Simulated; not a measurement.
# Metal on semiconductor: SiC/Be2C/NbN, part 3 of 5

Is SiC/Be2C/NbN a contact for electrons or for holes? The semiconductor is SiC zinc blende(111), undoped, with its far face capped by hydrogen, and the metal is NbN rock salt(111), with Be2C fluorite(111) between them (whole trilayers). After relaxation the nearest pair at the metal is N–Be at 1.71 Å, along the normal. The common net has a side of 3.097 Å, which strains the semiconductor by +0.0 %, the layer between by +1.1 % and the metal by -0.9 %, against typed lattice constants near PBE's. The first steps treat the bulk crystals alone.

PBE DFT, plane waves, PAW files (the session's first sound run).

So far. Step 4 (Relaxation): The largest force component on a free atom ends at 0.012 eV/Å. The work functions of the outer faces are 3.09 and 5.69 eV.

### Step 5. T(E) from the semiconductor into the metal, atomic planes in the barrier 6, gap between the electrodes 7.87 Å

This step: PBE DFT, plane waves, PAW files; ballistic transmission by layer matching between semi-infinite leads.

System of this step: SiC/Be2C/NbN. The cell holds 35 atoms: 9 C, 7 Si, 4 Be, 7 N, 7 Nb and 1 H. Its edges and angles: a = 3.097 Å, b = 3.097 Å, c = 55.371 Å, α = 90.0°, β = 90.0°, γ = 120.0°. Regions: left electrode, 14 atoms (7 C and 7 Si); barrier, 6 atoms (4 Be and 2 C); right electrode, 14 atoms (7 N and 7 Nb). Vacuum lies along c.

The semiconductor is one lead and the metal the other. The lead's open channels mark its band edges against the Fermi level.

Input file input.yaml:

```yaml
crystal:
  lattice:
    - [3.097, 0.0, 0.0]
    - [-1.5485, 2.6820806755, 0.0]
    - [0.0, 0.0, 55.371025849]
  atoms:
    - { symbol: C, position: [0.66666667, 0.33333333, 0.1462858937] }
    - { symbol: Si, position: [0.0, 0.0, 0.15770178] }
    - { symbol: C, position: [0.0, 0.0, 0.1919536846] }
    - { symbol: Si, position: [0.33333333, 0.66666667, 0.2033695709] }
    - { symbol: C, position: [0.33333333, 0.66666667, 0.2376214755] }
    - { symbol: Si, position: [0.66666667, 0.33333333, 0.2490373618] }
    - { symbol: C, position: [0.66666667, 0.33333333, 0.2832892664] }
    - { symbol: Si, position: [0.0, 0.0, 0.2947051527] }
    - { symbol: C, position: [0.0, 0.0, 0.3289570573] }
    - { symbol: Si, position: [0.33333333, 0.66666667, 0.3403729436] }
    - { symbol: C, position: [0.33333333, 0.66666667, 0.3746248482] }
    - { symbol: Si, position: [0.66666667, 0.33333333, 0.3860407345] }
    - { symbol: C, position: [0.66666667, 0.33333333, 0.4204437689] }
    - { symbol: Si, position: [0.0, 0.0, 0.4316664369] }
    - { symbol: Be, position: [0.33333333, 0.66666667, 0.4745346559] }
    - { symbol: C, position: [0.66666667, 0.33333333, 0.4845148733] }
    - { symbol: Be, position: [0.0, 0.0, 0.4955272583] }
    - { symbol: Be, position: [0.66666667, 0.33333333, 0.5196147653] }
    - { symbol: C, position: [0.0, 0.0, 0.528452955] }
    - { symbol: Be, position: [0.33333333, 0.66666667, 0.5428201497] }
    - { symbol: "N", position: [0.33333333, 0.66666667, 0.5737887381] }
    - { symbol: Nb, position: [0.66666667, 0.33333333, 0.5933939613] }
    - { symbol: "N", position: [0.0, 0.0, 0.6172574248] }
    - { symbol: Nb, position: [0.33333333, 0.66666667, 0.6405594855] }
    - { symbol: "N", position: [0.66666667, 0.33333333, 0.6638615461] }
    - { symbol: Nb, position: [0.0, 0.0, 0.6871636067] }
    - { symbol: "N", position: [0.33333333, 0.66666667, 0.7104656674] }
    - { symbol: Nb, position: [0.66666667, 0.33333333, 0.733767728] }
    - { symbol: "N", position: [0.0, 0.0, 0.7570697887] }
    - { symbol: Nb, position: [0.33333333, 0.66666667, 0.7803718493] }
    - { symbol: "N", position: [0.66666667, 0.33333333, 0.80367391] }
    - { symbol: Nb, position: [0.0, 0.0, 0.8269759706] }
    - { symbol: "N", position: [0.33333333, 0.66666667, 0.8502780312] }
    - { symbol: Nb, position: [0.66666667, 0.33333333, 0.8735800919] }
    - { symbol: H, position: [0.66666667, 0.33333333, 0.1264199081] }
kpoints:
  mp_grid: { grid: [12, 12, 1] }
scf:
  occupations: { method: fermi_dirac, width: 0.1 }
  max_iter: 150
hamiltonian:
  xc: pbe
efield:
  axis: 3
  dipole_correction: true
output:
  transmission:
    kmesh: [18, 18]
    e_range: [-2.5, 2.5]
    de: 0.05
    leads: [[5, 7], [27, 29]]
  dos: { projected: true, e_range: [-6, 5], de: 0.05 }
  write_potential: true
  write_density: true
  volumetric_format: npy
  elf: true
```

Launch:

```bash
> dft run input.yaml --threads 4 --pin off --max-ram 16384MiB --backend cpu --events-out ev --progress --plain --runs-dir out
```

Numbers of over 12 decimals in the logs are rounded to 6 here.

Log:

```text
[...]
Crystal: 35 atoms, lattice volume = 459.934 Å³
Basis set: ecut = 420 eV, 8921 PW (Γ)
Bands: 135, of which v1, the nominal top of the filled ones, is band 100 counted from 1 (99 counted from 0)
Symmetry: 6 space group operations
[...]
k-points: 19 of 144 (time reversal used)
[...]
SCF iter   1: F=—  HF=-41664.036908 eV  |F-HF|=—  |Δ(HF+E_count)|=         —  Δρ=7.37e-3  dr2=2.04e1  ethr=1.77e-3  p=-0.168 e·Å  D=-6.61e-2 V/Å  ΔV_dip=3.66 eV  dr2_dipole=2.32e1  V_vac-E_F(+/−)=5.10/1.48 eV  ⟨swp⟩=8.5  Hψ=13728  notcnv=0  defer=47
[...]
SCF iter  14: F=-41663.751950 eV  HF=-41663.751950 eV  |F-HF|=6.24e-8  |Δ(HF+E_count)|=   8.85e-9  Δρ=1.97e-6  dr2=6.72e-8  ethr=5.03e-11  p=-0.068 e·Å  D=-2.68e-2 V/Å  ΔV_dip=1.49 eV  dr2_dipole=1.14e-8  V_vac-E_F(+/−)=4.81/3.34 eV  ⟨swp⟩=19.9  Hψ=9354  notcnv=0
WARN: efield: at this solve's end the planar-averaged density reaches 9.50e-4 e/Å³ inside the ramp window [0.9319, 0.0681] (bound 1e-5 e/Å³); the window's nearer edge stands 3.23 Å from this solve's nearest atom along the axis. Its work functions, free energy, forces, stress, dipole, levels and responses can be off, and this figure does not tell by how much. The cell may have no vacuum along `efield.axis`. A short vacuum, a low `basis.ecutwfc` or `basis.ecutrho_ratio` and negative occupations (`scf.occupations.method`) can put density there. See the manual's quickstart, § The vacuum guard
SCF 1 converged in 14 iterations: F = -41663.751950 eV  dr2 = 6.72e-8
[...]
transmission: 186 of 1850 steps passed
transmission: 370 of 1850 steps passed
[...]
transmission: 1850 of 1850 steps passed
WARN: The output density's exchange-correlation potential varies sharply where the density is thin. Do not read a vacuum level from v_tot or v_xc, or from such a field of the output density. On a cell that repeats whose density bears no net charge and no dipole along the vacuum's axis use v_es (v_loc + v_h of the components); under efield.dipole_correction with no amplitude use v_es + v_field, which holds any externa [...]
SCF converged after 14 iterations
Free energy (F): -41663.751950 eV
[...]
Internal energy: -41663.427861 eV  (E = F + TS)
E sigma→0 (E₀):  -41663.589905 eV
Entropy (-TS):   -0.324089 eV (-9.260 meV/atom)
Fermi energy:    9.577288 eV
Dipole field:    D = -0.026941 V/Å  (p = -0.068478 e·Å, saw-weighted, corrected)
Work function:   Φ+ = 4.8155 eV (in doubt: plateau slope 1.0e-1 eV/Å)   Φ− = 3.3387 eV
[...]
Vacuum region:   at the solve's end the planar-averaged density reaches 9.50e-4 e/Å³ inside the ramp window [0.9319, 0.0681] (bound 1e-5 e/Å³)
[...]
--- Band table (eV; the first three rows and the last of 19) ---
  k-point 0: bands = [... 96 lower, 8.8524, 8.8524, 9.0157, 9.0157, 9.3858, 9.4664, 9.4664, 9.8082, ... 31 higher]
  k-point 1: bands = [... 96 lower, 8.7610, 8.9354, 9.0502, 9.0596, 9.4013, 9.5465, 9.6012, 9.6432, ... 31 higher]
  k-point 2: bands = [... 96 lower, 8.8102, 8.9349, 9.0535, 9.3655, 9.4612, 9.5432, 9.5833, 9.8898, ... 31 higher]
  k-point 18: bands = [... 96 lower, 9.2298, 9.4289, 9.5822, 9.6336, 9.8749, 10.1962, 10.2852, 10.3283, ... 31 higher]
--- Transmission ---
  basis      : 73 plane waves across, 50 finite elements along
  points     : 37, standing for a mesh of 18 x 18
  energies   : 101 from -2.500000 to 2.500000 eV about the Fermi level, 0.050000 eV apart; the leads are filled to 0.000000 eV, and channels, transmission and decay are at 0.000000 eV
  crystal 0  : C1Si1, at the sites [5, 7], period 2.5287 Å, over 17.70 Å; its Hamiltonian steps by up to 14.7 meV
    offset         : up to 0.0000 Å between an atom of the period and one for which it stands
    channels       : 0.000000e0 a spin
    conductance    : none, the energies end too early or step too widely for 300 K: set another output.transmission.e_range or a lower de, or, where they end at an eighth of basis.ecutwfc, a higher one
    slowest decay  : 0.1790 /Å at (0.5000, 0.0000)
  crystal 1  : Nb1N1, at the sites [27, 29], period 2.5805 Å, over 15.48 Å; its Hamiltonian steps by up to 76.6 meV: too much for a lead, lay more layers or, if its atoms are ordered, name the step of that order
[...]
channels       : 1.691358e0 a spin
[...]
slowest decay  : 0.0097 /Å at (0.2778, 0.1667)
  junction   : crystal 0 to crystal 1, 16.95 to 40.50 Å
    transmission   : 0.000000e0 a spin
[...]
```

Run time: 1.7 min. Hardware: 4 threads of Intel Xeon Platinum 8375C at 2.90GHz (Ice Lake), shared host; peak memory 2.4 GiB; 6.8 min of CPU time.

This run has no spin polarisation although its electron count is odd.

Numbers from this step:

| Quantity | Value |
| --- | --- |
| free energy | -41663.7519 eV |
| Fermi energy | 9.577 eV |
| level to which the leads are filled | 0 eV from the Fermi level |
| transmission at the Fermi level (a spin, zone mean) | 0 |
| channels of the lower lead | 0 |
| channels of the upper lead | 1.691 |
| potential step in the lower lead | 14.7 meV |
| potential step in the upper lead | 76.6 meV |

One spin. Table of transmission, zone mean by energy, zero at the Fermi level:

| energy (eV) | transmission, zone mean |
| --- | --- |
| -2.50 | 0.144 |
| -2.35 | 0.0734 |
| -2.25 | 0.0589 |
| -2.10 | 0.0698 |
| -1.95 | 0.0314 |
| -1.80 | 0.0385 |
| -1.70 | 0.0705 |
| -1.55 | 0.0822 |
| -1.40 | 0.0383 |
| -1.30 | 0.0390 |
| -1.15 | 0.0540 |
| -1.00 | 0.0444 |
| -0.90 | 0.00720 |
| -0.75 | 0 |
| -0.60 | 0 |
| -0.45 | 0 |
| -0.35 | 0 |
| -0.20 | 0 |
| -0.05 | 0 |
| 0.00 | 0 |
| 0.05 | 0 |
| 0.20 | 0 |
| 0.35 | 0 |
| 0.45 | 0 |
| 0.60 | 6.4e-5 |
| 0.75 | 2.4e-4 |
| 0.90 | 3.9e-4 |
| 1.00 | 5.1e-4 |
| 1.15 | 6.1e-4 |
| 1.30 | 4.2e-4 |
| 1.40 | 2.2e-4 |
| 1.55 | 3.9e-4 |
| 1.70 | 6.2e-4 |
| 1.80 | 1.0e-3 |
| 1.95 | 0.00130 |
| 2.10 | 0.00187 |
| 2.25 | 0.00296 |
| 2.35 | 0.00376 |
| 2.50 | 0.00608 |

One spin. The open channels, zone mean by energy, zero at the Fermi level:

| energy (eV) | lower lead | upper lead |
| --- | --- | --- |
| -2.400 | 1.52 | 0.75 |
| -2.200 | 1.35 | 0.824 |
| -2.000 | 1.17 | 0.975 |
| -1.800 | 0.917 | 1.07 |
| -1.600 | 0.657 | 1.11 |
| -1.400 | 0.472 | 1.20 |
| -1.200 | 0.306 | 1.31 |
| -1.000 | 0.157 | 1.46 |
| -0.800 | 0 | 1.5 |
| -0.600 | 0 | 1.57 |
| -0.400 | 0 | 1.74 |
| -0.200 | 0 | 1.78 |
| 0.000 | 0 | 1.69 |
| 0.200 | 0 | 1.80 |
| 0.400 | 0 | 1.93 |
| 0.600 | 0.00926 | 2.04 |
| 0.800 | 0.0648 | 2.17 |
| 1.000 | 0.120 | 2.30 |
| 1.200 | 0.139 | 2.45 |
| 1.400 | 0.176 | 2.47 |
| 1.600 | 0.306 | 2.19 |
| 1.800 | 0.306 | 2.27 |
| 2.000 | 0.343 | 2.12 |
| 2.200 | 0.472 | 1.74 |
| 2.400 | 0.528 | 1.53 |

Projected DOS an atom over height of the atomic layer and energy from the Fermi level. Layers: H C Si C Si C Si C Si C Si C Si C Si Be C Be Be C Be N Nb N Nb N Nb N Nb N Nb N Nb N Nb; projections on atoms miss part of the total, and the computed bands can run out at the top of the range; a column is the mean of 3 neighbouring layers, the last of those left over.

Ten even steps from '_' (0.00 states/eV) to '@' (1.51 states/eV), each cell a mean:
```
....::::::____----::----
..........____::==--====
....::....____..==::--==
..______..______--::::--
__....__..____--**--==--
________..____++##==####
______________==%%++@@##
______________==##==####
______________--==--++==
______________::--::==--
________::____::--::--**
________....--..::..::**
__..__..__..::..::..::==
..::::::......__::..::::
::==::--::..............
::==::==::::..--........
::==--==::::..++________
::==------....--________
::--::--::....==__..____
::::::::::....::::::::::
::::::::::....==------==
::::::::::....####@@**%%
```
Columns: height of the atomic layer (Å) from 7.94 to 47.7 (not evenly spaced); rows upwards: energy from the Fermi level (eV) from -6 to 5.

Valence density in the ca plane at fractional y = 0.333, with atoms of C and Si and Be and Nb and N and H within 0.2 Å of it. It is the smooth field of the valence electrons, not physical close to the nuclei.

Ten steps, logarithmic in the rise over the least value, from '0' (0.0 e/Å³) to '9' (5.0 e/Å³), each cell a mean:
```
32112456543334432111346776433334456654433345
42113577754323321001258999632223578874322347
41013577764312221000259999732223589975322248
42113567654333331001248998632233578864322347
32112455543334432112345776443344456554433345
32212344432344543223444444444455543345554544
33212233322345553223454333455566533345655554
32212344432344543223444444444455444445554444
```
Columns run along c (16.0 Å, from fractional 0.44 to 0.73 of the cell), rows up along a (3.1 Å). Atoms in or near the plane, at fractional coordinates: C at (0.48, 0.67), Be at (0.52, 0.67), Nb at (0.59, 0.67), N at (0.66, 0.67).

Electrostatic potential energy in the ca plane at fractional y = 0.333, with atoms of C and Si and Be and Nb and N and H within 0.2 Å of it. With pseudopotentials it is smooth inside the atoms' cores, unlike the true potential.

Ten even steps from '0' (-44 eV) to '9' (14 eV), each cell a mean:
```
99999999999999999999987889999998999975568987
99999999999999999986731389999999999840027731
99999999999999999961410179999999999730016610
99999999999999999987741489999999999851037741
99999999999999999999988889999988999986678988
99999999999999999999998878999877899988899998
99999999999999999999998777898877899999999998
99999999999999999999998888999888899988889998
```
Columns run along c (16.0 Å, from fractional 0.00 to 0.29 of the cell; values clipped at the 3rd and 97th percentile), rows up along a (3.1 Å). Atoms in or near the plane, at fractional coordinates: C at (0.15, 0.67), Si at (0.25, 0.67), C at (0.28, 0.67), H at (0.13, 0.67).

ELF in the ca plane at fractional y = 0.333, with atoms of C and Si and Be and Nb and N and H within 0.2 Å of it. It is the smooth field of the valence electrons, not physical close to the nuclei.

Ten even steps from '0' (0.00 × 1e-1) to '9' (9.95 × 1e-1), each cell a mean:
```
00000000000000136776688731134532125774356788
00000000000001479998646630001110013321488547
00000000000001589999404630000000012123598304
00000000000000379998657730001110024432488657
00000000000000035665688731235542135775346788
00000000000000000012466533468873245776212466
00000000000000000000234324578974345665201233
00000000000000000112467533467863245776212567
```
Columns run along c (16.0 Å, from fractional 0.01 to 0.30 of the cell), rows up along a (3.1 Å). Atoms in or near the plane, at fractional coordinates: C at (0.15, 0.67), Si at (0.25, 0.67), C at (0.28, 0.67), H at (0.13, 0.67).

The semiconductor's channels close between -0.90 and +0.50 eV. In the worse lead the potential repeats within 77 meV, which the program flags as too much for a lead, so the metal lead, which has this step, is on the short side. At one or more of this run's solves the program warned of density in the dipole ramp over its bound, where dipole, forces and levels can be off.

(Continued in part 4 of 5.)

[Logs are printed without paths, hosts, clocks, repeated set-up lines and the standing remarks that a program may print on its own settings, such as how far it seeks lower states.]

[Hosts, paths, dates, database ids (printed as entryN), source tags and the programs' standing remarks are cut or masked in the printed files.]
